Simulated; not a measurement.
## SrSnB in the AlB2 type: lattice stability ahead of a resistivity run

The plan: relax SrSnB in the AlB2 type, check its phonons, and, if the lattice is stable, compute its Eliashberg function and ρ(T).

Program: an electronic-structure code. Level of theory: DFT PBEsol, scalar-relativistic, plane waves, PAW; PAW set soft_1. Results are calculated unless marked as measured.

The structure was built from a prototype and need not be the compound's stable phase.

### 1. Starting point

The structure is hexagonal, space group P-6m2 (No. 187). Conventional cell: a = 4.629 Å, b = 4.629 Å, c = 4.860 Å, α = 90.00°, β = 90.00°, γ = 120.00°. Nearest to Sr lie 6 Sn at 3.61 Å and 6 B at 3.61 Å. Nearest to B lie 3 Sn at 2.67 Å and 6 Sr at 3.61 Å. Nearest to Sn lie 3 B at 2.67 Å and 6 Sr at 3.61 Å. Farther neighbours are not listed.

### 2. Rough relaxation

Large forces or a large pressure at the start call for a first relaxation with loose thresholds.

Contents of input.yaml:

```yaml
crystal:
  lattice:
    - [4.6289, 0.0, 0.0]
    - [-2.31445, 4.00874, 0.0]
    - [0.0, 0.0, 4.86034]
  atoms:
    - { symbol: Sr, position: [0.0, 0.0, 0.0] }
    - { symbol: B, position: [0.33333333, 0.66666667, 0.5] }
    - { symbol: Sn, position: [0.66666667, 0.33333333, 0.5] }
kpoints:
  mp_grid: { grid: [6, 6, 4] }
hamiltonian:
  xc: pbesol
  pseudopotentials: { kind: paw, paw: { folder: soft_1 }, xc_functional: pbe }
scf:
  occupations: { method: gaussian, width: 0.1 }
output:
  forces: true
  stress: true
  eigenvalues: true
relax:
  adjacent_minimum: "off"
  f_tol: 0.05
  max_steps: 80
  cell: { stress_tol: 0.5 }
```

The run is started by

```sh
$ dft run input.yaml --threads 4 --pin off --max-ram 12288MiB --backend cpu --events-out ev --progress --plain --runs-dir out
```

Numbers of over 12 decimals in the logs are rounded to 6 here.

What it wrote:

```text
The last accepted step is kept in <dir> (removed where the run ends without a failure and the disk answers)
Engine: dft, aarch64-unknown-linux-gnu
Pseudopotentials: kind: paw
Pseudopotential: Sr, paw, valence charge 10, recommended cutoff 420 eV (normal), soft_1/Sr.paw
Pseudopotential: B, paw, valence charge 3, recommended cutoff 420 eV (normal), soft_1/B.paw
Pseudopotential: Sn, paw, valence charge 14, recommended cutoff 420 eV (normal), soft_1/Sn.paw
Functional definition: PBEsol
  exchange = pbesol_x
  correlation = pbesol_c
Crystal: 3 atoms, lattice volume = 90.189 Å³
Basis set: ecut = 420 eV, 1739 PW (Γ), exchange–correlation on 64×64×72 points (8 copies of the dense FFT grid, shifted against one another)
Bands: 18, of which v1, the nominal top of the filled ones, is band 14 counted from 1 (13 counted from 0)
Symmetry: 12 space group operations
Space group: P-6m2 (ITA 187), of the structure as read, at distance tolerance 4.5e-5 Å
k-points: 21 of 144 (time reversal used)
Non-local potential: Sr, projectors of the file, l = 0: 3, l = 1: 2, l = 2: 2
Non-local potential: B, projectors of the file, l = 0: 2, l = 1: 2, l = 2: 1
Non-local potential: Sn, projectors of the file, l = 0: 2, l = 1: 2, l = 2: 2, l = 3: 1
PAW form: soft (Blöchl's): semilocal exchange-correlation on the pseudo side does not see the compensation charge
PAW frozen core: Sr, regenerated for the run's functional, and the local potential with it (the file was generated under x = pbe(κ = 0.804, μ = 0.219515), c = pbe(β = 0.066725))
PAW frozen core: B, regenerated for the run's functional, and the local potential with it (the file was generated under x = pbe(κ = 0.804, μ = 0.219515), c = pbe(β = 0.066725))
PAW frozen core: Sn, regenerated for the run's functional, and the local potential with it (the file was generated under x = pbe(κ = 0.804, μ = 0.219515), c = pbe(β = 0.066725))
PAW one-centre angular grid: Sr, 110 points (default); XC on 64 Gauss nodes
PAW one-centre angular grid: B, 110 points (default); XC on 64 Gauss nodes
PAW one-centre angular grid: Sn, 590 points (default); XC on 64 Gauss nodes
Initial density: superposition of atomic densities (chi_scale 0.1, normalization cell, long waves kept (reshape's long-wave potential 0.00 eV rms))
Initial wavefunctions: pseudopotential atomic-orbital guess
Functional: x = pbesol(κ = 0.804, μ = 0.123457), c = pbesol(β = 0.046)
SCF iter   1: F=—  HF=-9594.102480 eV  |F-HF|=—  |Δ(HF+E_count)|=         —  Δρ=3.01e-2  dr2=1.81e0  ethr=3.10e-3  ⟨swp⟩=7.9  Hψ=2570  notcnv=0
preconditioner: auto → Resta (q_TF=auto, 2.231 Å⁻¹)  ε∞=2.6  [insulator: Δε(μ)=0.136 eV  Ē_g=15.505 eV  σ=0.100 eV  W_gap=0.66  n_scr=20 (ndim 8)  ℏωp=19.6 eV  f_vac=0.000  D(μ)=1.65/eV (n_scr^D=8)  ε∞_Penn≈2.6]
SCF iter   2: F=—  HF=-9593.487971 eV  |F-HF|=—  |Δ(HF+E_count)|=   6.15e-1  Δρ=1.20e-2  dr2=1.86e-1  ethr=3.10e-3  ⟨swp⟩=3.0  Hψ=984  notcnv=0  defer=3
preconditioner: auto → Kerker (q_TF=auto, 2.231 Å⁻¹)  [metal: Δε(μ)=0.021 eV  Ē_g=5.940 eV  σ=0.100 eV  W_gap=0.12  n_scr=20 (ndim 8)  ℏωp=11.7 eV  f_vac=0.000  D(μ)=3.54/eV (n_scr^D=22)]
SCF iter   3: F=—  HF=-9593.442273 eV  |F-HF|=—  |Δ(HF+E_count)|=   4.57e-2  Δρ=5.05e-3  dr2=2.60e-2  ethr=6.90e-4  ⟨swp⟩=2.5  Hψ=545  notcnv=0  defer=3
SCF iter   4: F=—  HF=-9593.439709 eV  |F-HF|=—  |Δ(HF+E_count)|=   2.56e-3  Δρ=1.40e-3  dr2=3.01e-3  ethr=9.64e-5  ⟨swp⟩=2.9  Hψ=623  notcnv=0  defer=3
SCF iter   5: F=—  HF=-9593.439795 eV  |F-HF|=—  |Δ(HF+E_count)|=   8.55e-5  Δρ=3.29e-4  dr2=1.51e-4  ethr=1.11e-5  ⟨swp⟩=2.1  Hψ=498  notcnv=0  defer=3
SCF iter   6: F=—  HF=-9593.439810 eV  |F-HF|=—  |Δ(HF+E_count)|=   1.55e-5  Δρ=9.75e-5  dr2=1.14e-5  ethr=5.59e-7  ⟨swp⟩=2.2  Hψ=659  notcnv=0  defer=3
SCF iter   7: F=—  HF=-9593.439815 eV  |F-HF|=—  |Δ(HF+E_count)|=   4.53e-6  Δρ=2.98e-5  dr2=1.05e-6  ethr=4.23e-8  ⟨swp⟩=2.0  Hψ=586  notcnv=0  defer=3
SCF iter   8: F=—  HF=-9593.439815 eV  |F-HF|=—  |Δ(HF+E_count)|=   4.18e-7  Δρ=8.57e-6  dr2=1.29e-7  ethr=3.70e-10  ⟨swp⟩=10.5  Hψ=2407  notcnv=0
SCF iter   9: F=-9593.439815 eV  HF=-9593.439815 eV  |F-HF|=2.08e-9  |Δ(HF+E_count)|=  1.84e-10  Δρ=2.12e-6  dr2=9.55e-9  ethr=3.70e-10  ⟨swp⟩=5.0  Hψ=1416  notcnv=0
SCF 1 converged in 9 iterations: F = -9593.439815 eV  dr2 = 9.55e-9
  greatest PAW one-centre occupation: 0.991 electrons in one spin orbital (limit 2), on the Sn atom at site 2 (counted from 0), in its partial waves of l = 2
relax step   1: F+E_penalty+E_count = -9593.43981498 eV  Δ(F+E_penalty+E_count) = +0.000e0 eV  max|allowed force component| = 7.556e-17 eV/Å  Δτ_max = 0.0000 Å  P = -10.209 GPa  Ω = 90.189 Å³  (9 SCF iters, dr2 threshold 1.00e-7 eV, accepted)
Crystal: 3 atoms, lattice volume = 80.511 Å³
Basis set: ecut = 420 eV, 1559 PW (Γ), exchange–correlation on 64×64×72 points (8 copies of the dense FFT grid, shifted against one another)
Initial density: handed on by an earlier stage of this run
Initial wavefunctions: those handed on with the density
iter 1 solved again at ethr=2.81e-4 eV; its pass at ethr=3.10e-3 eV (dr2=7.59e-2 eV) is discarded
SCF iter   1: F=—  HF=-9594.178976 eV  |F-HF|=—  |Δ(HF+E_count)|=         —  Δρ=6.24e-3  dr2=7.69e-2  ethr=2.81e-4  ⟨swp⟩=1.0  Hψ=2729  notcnv=0
preconditioner: auto → Resta (q_TF=auto, 2.274 Å⁻¹)  ε∞=4.6  [insulator: Δε(μ)=0.187 eV  Ē_g=6.499 eV  σ=0.100 eV  W_gap=0.81  n_scr=20 (ndim 8)  ℏωp=12.4 eV  f_vac=0.000  D(μ)=0.96/eV (n_scr^D=2)  ε∞_Penn≈4.6]
SCF iter   2: F=—  HF=-9594.159525 eV  |F-HF|=—  |Δ(HF+E_count)|=   1.95e-2  Δρ=2.66e-3  dr2=1.29e-2  ethr=2.81e-4  ⟨swp⟩=2.0  Hψ=511  notcnv=0
SCF iter   3: F=—  HF=-9594.156140 eV  |F-HF|=—  |Δ(HF+E_count)|=   3.39e-3  Δρ=1.01e-3  dr2=1.63e-3  ethr=4.76e-5  ⟨swp⟩=2.0  Hψ=445  notcnv=0
SCF iter   4: F=—  HF=-9594.155864 eV  |F-HF|=—  |Δ(HF+E_count)|=   2.76e-4  Δρ=2.16e-4  dr2=5.43e-5  ethr=6.04e-6  ⟨swp⟩=2.0  Hψ=486  notcnv=0
SCF iter   5: F=—  HF=-9594.155888 eV  |F-HF|=—  |Δ(HF+E_count)|=   2.42e-5  Δρ=6.15e-5  dr2=3.61e-6  ethr=2.01e-7  ⟨swp⟩=2.9  Hψ=707  notcnv=0
SCF iter   6: F=-9594.155888 eV  HF=-9594.155888 eV  |F-HF|=2.13e-8  |Δ(HF+E_count)|=   5.76e-7  Δρ=1.37e-5  dr2=1.87e-7  ethr=1.11e-9  ⟨swp⟩=9.0  Hψ=2261  notcnv=0
SCF 2 converged in 6 iterations: F = -9594.155888 eV  dr2 = 1.87e-7
relax step   2: F+E_penalty+E_count = -9594.15588767 eV  Δ(F+E_penalty+E_count) = -7.161e-1 eV  max|allowed force component| = 1.943e-16 eV/Å  Δτ_max = 0.0000 Å  P = -9.313 GPa  Ω = 80.511 Å³  energy of the carried Pulay correction = +9.356e-4 eV  (6 SCF iters, dr2 threshold 3.00e-7 eV, accepted)
Crystal: 3 atoms, lattice volume = 71.738 Å³
Basis set: ecut = 420 eV, 1389 PW (Γ), exchange–correlation on 64×64×72 points (8 copies of the dense FFT grid, shifted against one another)
iter 1 solved again at ethr=2.85e-4 eV; its pass at ethr=3.10e-3 eV (dr2=7.71e-2 eV) is discarded
SCF iter   1: F=—  HF=-9594.709437 eV  |F-HF|=—  |Δ(HF+E_count)|=         —  Δρ=7.41e-3  dr2=7.81e-2  ethr=2.85e-4  ⟨swp⟩=1.0  Hψ=2751  notcnv=0
preconditioner: auto → Kerker (q_TF=auto, 2.318 Å⁻¹)  [metal: Δε(μ)=0.077 eV  Ē_g=16.931 eV  σ=0.100 eV  W_gap=0.41  n_scr=20 (ndim 8)  ℏωp=21.9 eV  f_vac=0.000  D(μ)=1.35/eV (n_scr^D=8)]
SCF iter   2: F=—  HF=-9594.691351 eV  |F-HF|=—  |Δ(HF+E_count)|=   1.81e-2  Δρ=3.57e-3  dr2=1.63e-2  ethr=2.85e-4  ⟨swp⟩=2.0  Hψ=469  notcnv=0
SCF iter   3: F=—  HF=-9594.686828 eV  |F-HF|=—  |Δ(HF+E_count)|=   4.52e-3  Δρ=1.03e-3  dr2=1.59e-3  ethr=6.03e-5  ⟨swp⟩=2.0  Hψ=458  notcnv=0
SCF iter   4: F=—  HF=-9594.686452 eV  |F-HF|=—  |Δ(HF+E_count)|=   3.76e-4  Δρ=2.86e-4  dr2=1.10e-4  ethr=5.88e-6  ⟨swp⟩=3.0  Hψ=655  notcnv=0
SCF iter   5: F=—  HF=-9594.686426 eV  |F-HF|=—  |Δ(HF+E_count)|=   2.64e-5  Δρ=1.18e-4  dr2=1.93e-5  ethr=4.08e-7  ⟨swp⟩=2.2  Hψ=637  notcnv=0
SCF iter   6: F=—  HF=-9594.686423 eV  |F-HF|=—  |Δ(HF+E_count)|=   3.01e-6  Δρ=2.23e-5  dr2=5.46e-7  ethr=7.16e-8  ⟨swp⟩=2.3  Hψ=534  notcnv=0
SCF iter   7: F=-9594.686423 eV  HF=-9594.686423 eV  |F-HF|=1.34e-8  |Δ(HF+E_count)|=   9.64e-8  Δρ=6.23e-6  dr2=4.92e-8  ethr=1.11e-9  ⟨swp⟩=7.8  Hψ=2057  notcnv=0
SCF 3 converged in 7 iterations: F = -9594.686423 eV  dr2 = 4.92e-8
relax step   3: F+E_penalty+E_count = -9594.68642268 eV  Δ(F+E_penalty+E_count) = -5.305e-1 eV  max|allowed force component| = 1.234e-16 eV/Å  Δτ_max = 0.0000 Å  P = -6.201 GPa  Ω = 71.738 Å³  energy of the carried Pulay correction = +1.881e-3 eV  (7 SCF iters, dr2 threshold 3.00e-7 eV, accepted)
[...]
relax step   4: F+E_penalty+E_count = -9594.88802682 eV  Δ(F+E_penalty+E_count) = -2.016e-1 eV  max|allowed force component| = 7.401e-17 eV/Å  Δτ_max = 0.0000 Å  P = +1.175 GPa  Ω = 63.839 Å³  energy of the carried Pulay correction = +2.823e-3 eV  (6 SCF iters, dr2 threshold 3.00e-7 eV, accepted)
[...]
relax step   5: F+E_penalty+E_count = -9594.89236425 eV  Δ(F+E_penalty+E_count) = -4.337e-3 eV  max|allowed force component| = 3.886e-16 eV/Å  Δτ_max = 0.0000 Å  P = -0.227 GPa  Ω = 65.274 Å³  energy of the carried Pulay correction = +2.640e-3 eV  (5 SCF iters, dr2 threshold 3.00e-7 eV, accepted)
Basis set: ecut = 420 eV, 1289 PW (Γ), exchange–correlation on 54×54×72 points (8 copies of the dense FFT grid, shifted against one another)
Initial wavefunctions: pseudopotential atomic-orbital guess (no wavefunctions were taken with the density)
iter 1 solved again at ethr=2.28e-6 eV; its pass at ethr=3.10e-3 eV (dr2=6.16e-4 eV) is discarded
SCF iter   1: F=—  HF=-9594.891462 eV  |F-HF|=—  |Δ(HF+E_count)|=         —  Δρ=1.05e-4  dr2=1.04e-6  ethr=2.28e-6  ⟨swp⟩=3.4  Hψ=3408  notcnv=0
eigensolver tolerance schedule: the retry pair's looser diagonalisation over-reported the residual by 593.57 of it (diagonalisation noise at 0.78 of the residual, at the tolerance the schedule requests for it); recorded, not acted on — ethr = c·dr2/N_el stays at c = 1.0e-1
preconditioner: auto → Kerker (q_TF=auto, 2.355 Å⁻¹)  [metal: Δε(μ)=0.052 eV  Ē_g=17.333 eV  σ=0.100 eV  W_gap=0.29  n_scr=20 (ndim 8)  ℏωp=23.0 eV  f_vac=0.000  D(μ)=1.64/eV (n_scr^D=8)]
SCF iter   2: F=—  HF=-9594.891464 eV  |F-HF|=—  |Δ(HF+E_count)|=   2.15e-6  Δρ=5.71e-5  dr2=3.68e-7  ethr=3.84e-9  ⟨swp⟩=3.0  Hψ=769  notcnv=0
SCF iter   3: F=—  HF=-9594.891464 eV  |F-HF|=—  |Δ(HF+E_count)|=   6.51e-7  Δρ=5.59e-6  dr2=2.35e-8  ethr=1.36e-9  ⟨swp⟩=2.3  Hψ=655  notcnv=0
SCF iter   4: F=—  HF=-9594.891464 eV  |F-HF|=—  |Δ(HF+E_count)|=   4.93e-9  Δρ=2.43e-6  dr2=3.69e-9  ethr=8.71e-11  ⟨swp⟩=2.0  Hψ=630  notcnv=0
SCF iter   5: F=-9594.891464 eV  HF=-9594.891464 eV  |F-HF|=7.46e-11  |Δ(HF+E_count)|=   1.49e-9  Δρ=1.01e-6  dr2=6.07e-10  ethr=1.11e-11  ⟨swp⟩=6.4  Hψ=1740  notcnv=0
SCF 6 converged in 5 iterations: F = -9594.891464 eV  dr2 = 6.07e-10
relax step   6: F+E_penalty+E_count = -9594.89146436 eV  Δ(F+E_penalty+E_count) = +8.999e-4 eV  max|allowed force component| = 3.886e-16 eV/Å  Δτ_max = 0.0000 Å  P = -0.242 GPa  Ω = 65.274 Å³  stress off target by 2.94e-1 GPa  SCF on the basis re-selected at this cell (its energy is not comparable with the rows above)  (5 SCF iters)
basis re-selected at this cell: Δ(F+E_penalty+E_count) = +8.999e-4 eV, ΔP = -0.014 GPa vs the last step (what re-selecting the basis moved, of the pressure what is left beyond the Pulay correction that the steps carried, after the strain that the cell walked since its last selection, with what the two solves' SCF thresholds leave and, on support functions, any second-order correction that the steps lacked; it is no measure of the basis error at this ecutwfc). The dense FFT grid was sized anew with the basis: this SCF ran on 27×27×36 points, the steps before it on 32×32×36, so part of this shift can come from that change (see relax.cell in the input reference). [rest of the remark cut]
SCF converged after 5 iterations
Free energy (F): -9594.891464 eV
Harris-Foulkes:  -9594.891464 eV  (|F-HF|=7.46e-11)
Internal energy: -9594.883275 eV  (E = F + TS)
E sigma→0 (E₀):  -9594.887370 eV
Entropy (-TS):   -0.008190 eV (-2.730 meV/atom)
Fermi energy:    10.122103 eV
--- Per-component energies (eV) ---
  E_band       = -152.872065
  E_kinetic    = 449.205152
  E_local      = -1774.127982  (includes V_loc(G=0)·N_el)
  E_nonlocal   = 389.342645
  E_hartree    = 713.911164
  E_xc         = -330.762079
  E_vxc        = -274.135587  (∫ρ·V_xc dr)
  E_paw        = -7012.007088  (= ΣΔE_a)
  E_vpaw       = -370.979052  (= ΣTr[D̂ρ^β])
  E_aug_tail   = 0.000281  (compensation charges beyond the density's cutoff)
  E_ewald      = -2030.879265
  E_core_change = 0.433898  (= ΣΔE_core)
  E_smearing   = -0.008190  (= −TS)
  E_closure    = 0.000000  (closes the sum)
  Σ components = -9594.891464   (vs F -9594.891464, Δ=0.00e0)
--- Forces (eV/Å), atoms counted from 1 ---
  atom   1  Sr     0.00000000    -0.00000000    -0.00000000
  atom   2  B      0.00000000    -0.00000000    -0.00000000
  atom   3  Sn     0.00000000     0.00000000     0.00000000
  max |Σ_I F_I| component: 3.89e-16 eV/Å
--- Stress (GPa, compression-positive) ---
       -0.294274       0.000000       0.000000
       -0.000000      -0.294274      -0.000000
        0.000000      -0.000000      -0.136196
  P = ⅓ Tr σ = -0.2416 GPa (-2.416 kbar)
--- Band table (eV; the first three rows and the last of 21) ---
  k-point 0: bands = [... 10 lower, 7.8142, 9.0997, 9.0997, 9.6335, 11.2603, 13.5817, 13.5817, 14.8042]
  k-point 1: bands = [... 10 lower, 6.3845, 9.2583, 9.2583, 11.0815, 11.5269, 12.7507, 12.7507, 13.8489]
  k-point 2: bands = [... 10 lower, 5.4535, 9.4423, 9.4423, 11.6221, 12.3379, 12.3379, 12.3561, 13.1861]
  k-point 20: bands = [... 10 lower, 3.0160, 6.0736, 8.7601, 9.0621, 13.3588, 14.4414, 14.6565, 15.5734]
--- Relaxed structure (5 steps of the walk, 5 accepted, 1 SCFs on fresh bases) ---
  F+E_penalty+E_count = -9594.89146436 eV   max|allowed force component| = 3.886e-16 eV/Å   (the final SCF, on the basis selected at the relaxed cell)
  cell:  # Å, volume = 65.2745 Å³
    - [3.967595, 0.0, 0.0]
    - [-1.983797, 3.436038, 0.0]
    - [0.0, 0.0, 4.788042]
  atoms:
    - { symbol: Sr, position: [0, 0, 0.0] }
    - { symbol: B, position: [0.333333, 0.666667, 0.5] }
    - { symbol: Sn, position: [0.666667, 0.333333, 0.5] }
```

Run time: 7.6 s. Hardware: 4 threads of Arm Neoverse V1, shared host; peak memory 0.4 GiB; 27 s of CPU time.

The steps of the relaxation:

```
step  energy less that of the first step (eV)  largest force component (eV/Å)  pressure (GPa)  volume (Å³)
   1                                   0.0000                          0.0000          -10.21        90.19
   2                                  -0.7161                          0.0000           -9.31        80.51
   3                                  -1.2466                          0.0000           -6.20        71.74
   4                                  -1.4482                          0.0000            1.18        63.84
   5                                  -1.4525                          0.0000           -0.23        65.27
  6*                                  -1.4516                          0.0000           -0.24        65.27
```

Relaxation steps marked * repeat the geometry before them on a plane-wave basis chosen anew for their cell, so energy and pressure can jump there.

Forces are held to the 12 operations that the run works with; a distortion that breaks them can't arise in this run.

```
     cell as run  before  after   change
           a (Å)   4.629  3.968  -14.3 %
           b (Å)   4.629  3.968  -14.3 %
           c (Å)   4.860  4.788   -1.5 %
volume (Å³/atom)   30.06  21.76  -27.6 %
```

Final coordinates:

```xyz
3
Lattice="3.9676 0.0000 0.0000 -1.9838 3.4360 0.0000 0.0000 0.0000 4.7880" Properties=species:S:1:pos:R:3 pbc="T T T"
Sr    0.0000    0.0000    0.0000
B     0.0000    2.2907    2.3940
Sn    1.9838    1.1453    2.3940
```

Numbers from this step:

- pressure: -0.2416 GPa
- volume per atom: 21.76 Å³/atom
- metallic on mesh: yes
- gap on the k-mesh: 0 eV

The largest force is now zero by symmetry and the largest stress component 0.29 GPa.

### 3. Relaxation

The structure is brought to rest under this functional.

input.yaml, the sections that differ from step 2:

```yaml
crystal:
  lattice:
    - [3.967594905, 0.0, 0.0]
    - [-1.9837974525, 3.4360379797, 0.0]
    - [0.0, 0.0, 4.788042108]
  atoms:
    - { symbol: Sr, position: [0.0, 0.0, 0.0] }
    - { symbol: B, position: [0.3333333333, 0.6666666667, 0.5] }
    - { symbol: Sn, position: [0.6666666667, 0.3333333333, 0.5] }
kpoints:
  mp_grid: { grid: [9, 9, 6] }
relax:
  adjacent_minimum: "off"
  f_tol: 0.005
  max_steps: 80
  cell: { stress_tol: 0.05 }
# hamiltonian, scf, output: as in step 2
```

What it wrote:

```text
[the first part of the log is left out]
  E_paw        = -7011.983999  (= ΣΔE_a)
  E_vpaw       = -370.942617  (= ΣTr[D̂ρ^β])
  E_aug_tail   = 0.000280  (compensation charges beyond the density's cutoff)
  E_ewald      = -2034.332468
  E_core_change = 0.433898  (= ΣΔE_core)
  E_smearing   = -0.007086  (= −TS)
  E_closure    = 0.000000  (closes the sum)
  Σ components = -9594.886620   (vs F -9594.886620, Δ=0.00e0)
[...]
--- Stress (GPa, compression-positive) ---
        0.000285      -0.000000      -0.000000
       -0.000000       0.000285      -0.000000
       -0.000000      -0.000000      -0.003689
  P = ⅓ Tr σ = -0.0010 GPa (-0.010 kbar)
--- Band table (eV; the first three rows and the last of 48) ---
[...]
--- Relaxed structure (3 steps of the walk, 3 accepted, 1 SCFs on fresh bases) ---
[...]
cell:  # Å, volume = 64.9768 Å³
    - [3.967148, 0, 0]
    - [-1.983574, 3.435651, -2.8282655092190653e-19]
    - [0, -3.941124757885992e-19, 4.767282]
  atoms:
    - { symbol: Sr, position: [0, 0, 0] }
    - { symbol: B, position: [0.333333, 0.666667, 0.5] }
    - { symbol: Sn, position: [0.666667, 0.333333, 0.5] }
```

Elapsed: 7.6 s, on 4 threads; peak memory 0.42 GiB; 28 s of CPU time.

Step by step:

```
step  energy less that of the first step (eV)  largest force component (eV/Å)  pressure (GPa)  volume (Å³)
   1                                   0.0000                          0.0000           -0.23        65.27
   2                                  -0.0004                          0.0000            0.11        64.86
   3                                  -0.0004                          0.0000            0.00        64.98
   4                                  -0.0004                          0.0000            0.00        64.98
```

The log counts 1 steps on a newly chosen plane-wave basis, not all of them marked here; energy and pressure can jump at such steps.

```
conventional cell, symmetrised  before  after  change
                         a (Å)   3.968  3.967  -0.0 %
                         b (Å)   3.968  3.967  -0.0 %
                         c (Å)   4.788  4.767  -0.4 %
              volume (Å³/atom)   21.76  21.66  -0.5 %
```

Final coordinates:

```cif
data_structure
_symmetry_space_group_name_H-M 'P 1'
_symmetry_Int_Tables_number 1
_cell_length_a 3.9671
_cell_length_b 3.9671
_cell_length_c 4.7673
_cell_angle_alpha 90.000
_cell_angle_beta 90.000
_cell_angle_gamma 120.000
_cell_volume 64.98
loop_
_atom_site_label
_atom_site_type_symbol
_atom_site_fract_x
_atom_site_fract_y
_atom_site_fract_z
_atom_site_occupancy
Sr1 Sr 0.00000 0.00000 0.00000 1
B2 B 0.33333 0.66667 0.50000 1
Sn3 Sn 0.66667 0.33333 0.50000 1
```

Numbers from this step:

* pressure: -0.001040 GPa
* volume per atom: 21.66 Å³/atom

The largest force is now zero by symmetry and the largest stress component 0.0037 GPa.

(Continued in part 2 of 3.)

[Logs are printed without paths, hosts, clocks, repeated set-up lines and the standing remarks that a program may print on its own settings, such as how far it seeks lower states.]

[Hosts, paths, dates, database ids (printed as entryN), source tags and the programs' standing remarks are cut or masked in the printed files.]
